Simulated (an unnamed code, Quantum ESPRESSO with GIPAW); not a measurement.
# Ge10Li6O23: predicting 7Li parameters site by site

The model is a germanate glass of 39 atoms, Ge10Li6O23, relaxed by DFT.

```
Ge Li O
1.0
     7.66185   -0.11737    0.07469
    -0.11737    7.83454   -0.00302
     0.07469   -0.00302    7.73292
Ge Li O
10 6 23
Cartesian
  1.5595 4.4111 0.1756
  7.4671 6.9782 0.8771
  0.3338 0.3289 3.9100
  7.1649 3.2785 3.0021
  6.8466 5.2342 5.8979
  3.7733 3.5123 2.3846
  0.2180 2.0990 6.6998
  4.6259 1.1339 5.9860
  3.6776 0.2304 3.0692
  3.6389 4.3040 5.3379
  5.4755 6.2960 3.5279
  1.2907 5.4868 3.2171
  1.9163 7.1379 6.0108
  5.1401 5.3126 1.0817
  2.4122 1.3300 0.4800
  3.3117 6.6488 0.3659
  7.5159 3.9525 7.0249
  6.3176 6.1713 7.6109
  4.0069 2.6041 5.1654
  7.6317 6.7831 5.3689
  0.4730 0.8634 0.3374
  5.1532 5.2609 5.2928
  4.2603 6.8775 2.0294
  1.8623 2.7505 7.2606
  4.8335 0.1932 4.4430
  0.8011 3.9949 1.8767
  7.5534 4.2971 4.3943
  1.9327 7.5193 3.5795
  3.4723 0.2922 6.9529
  5.5431 3.8851 2.3882
  3.3728 4.3715 0.8896
  3.0190 4.5099 3.6560
  2.5075 5.2000 6.3140
  7.1913 6.8061 2.6628
  1.3624 6.2269 0.5308
  7.0578 1.5183 3.0588
  0.8983 1.5258 5.1604
  6.0882 1.6553 6.7952
  3.3593 1.7928 2.1996
```

Atoms are numbered through the whole cell, in this order.

```tsv
atom	surroundings	mean bond (Å)
Li11	Li[4]	2.043
Li12	Li[5]	2.139
Li13	Li[5]	2.212
Li14	Li[4]	1.966
Li15	Li[4]	1.936
Li16	Li[5]	2.120
```

**Question.** What NMR parameters does DFT with PBE give for these sites (GIPAW shieldings, PAW field gradients)?

Shifts follow from reference lines fitted to measured solids with this functional and these files. 7Li: δ = (88.02 − σ), zero at aqueous Li+, fitted to 7 measured sites in Li2CO3, Li2O, Li2S, Li2Si2O5, Li3PO4, LiF and SrLi2SiO4, with a scatter of 0.56 ppm (standard error over the points kept). Those crystals were relaxed in atoms and cell by the unnamed code on the PAW set used for this model (soft_1). The σ that goes into the line is σ_iso plus the shape term of a spherical sample, 8.0 ppm here.

σ_iso holds no macroscopic shape term. C_Q is for 7Li.

```tsv
atom	σ_iso (ppm)	span (ppm)	δ_iso (ppm)	C_Q (MHz)	η_Q
Li11	79.06	6.7	0.94	0.180	0.71
Li12	79.95	5.8	0.05	-0.091	0.68
Li13	79.79	10.4	0.20	-0.224	0.98
Li14	77.84	15.2	2.16	0.180	0.85
Li15	78.24	6.7	1.76	0.128	0.66
Li16	78.38	10.7	1.61	-0.292	0.50
```

The 7Li shift falls as the mean bond lengthens (correlation -0.80 over 6 atoms). A cell this small, quenched at 100 K/ps, samples local units but gives no reliable shares of them. Strain and the lack of motion tend to raise the couplings of tetrahedral and modifier sites above measured ones. The response used a single k-point, (¼, ¼, ¼). In tests on three oxide cells of about 25 atoms that left errors of 1 to 3.5 ppm on Si and Al, under 1 ppm on B, Li and H and 5 to 12 ppm on O (r.m.s., against a shifted 2×2×2 mesh); other nuclei were not tested. Spans missed by up to 10 ppm on Si and Al and by tens of ppm on O, so none are given for anions. The reference line of 7Li has a scatter of 0.56 ppm.

Wall times in the study that this comes from, which may hold more runs than are used here (PBE, Li6Ge10O23, 39 atoms), on shared hosts:

| program | run | k-mesh | cutoff | hardware | wall time |
| --- | --- | --- | --- | --- | --- |
| unnamed code | SCF and fields at the nuclei | 2×2×2 | 420 eV | 4 threads of Intel Xeon 6975P-C (Granite Rapids) | 10 s |

Each time is that of one step. Some steps read the files of earlier runs, which need not all be listed here.

[Logs are printed without paths, hosts, clocks, repeated set-up lines and the standing remarks that a program may print on its own settings, such as how far it seeks lower states.]

[Hosts, paths, dates, database ids (printed as entryN), source tags and the programs' standing remarks are cut or masked in the printed files.]

[Where a shifted k mesh is named, it is that of the shielding runs; field gradients and relaxations by the unnamed code can have run on the unshifted mesh.]

[This study's Quantum ESPRESSO runs used a patched development version (8.0dev).]
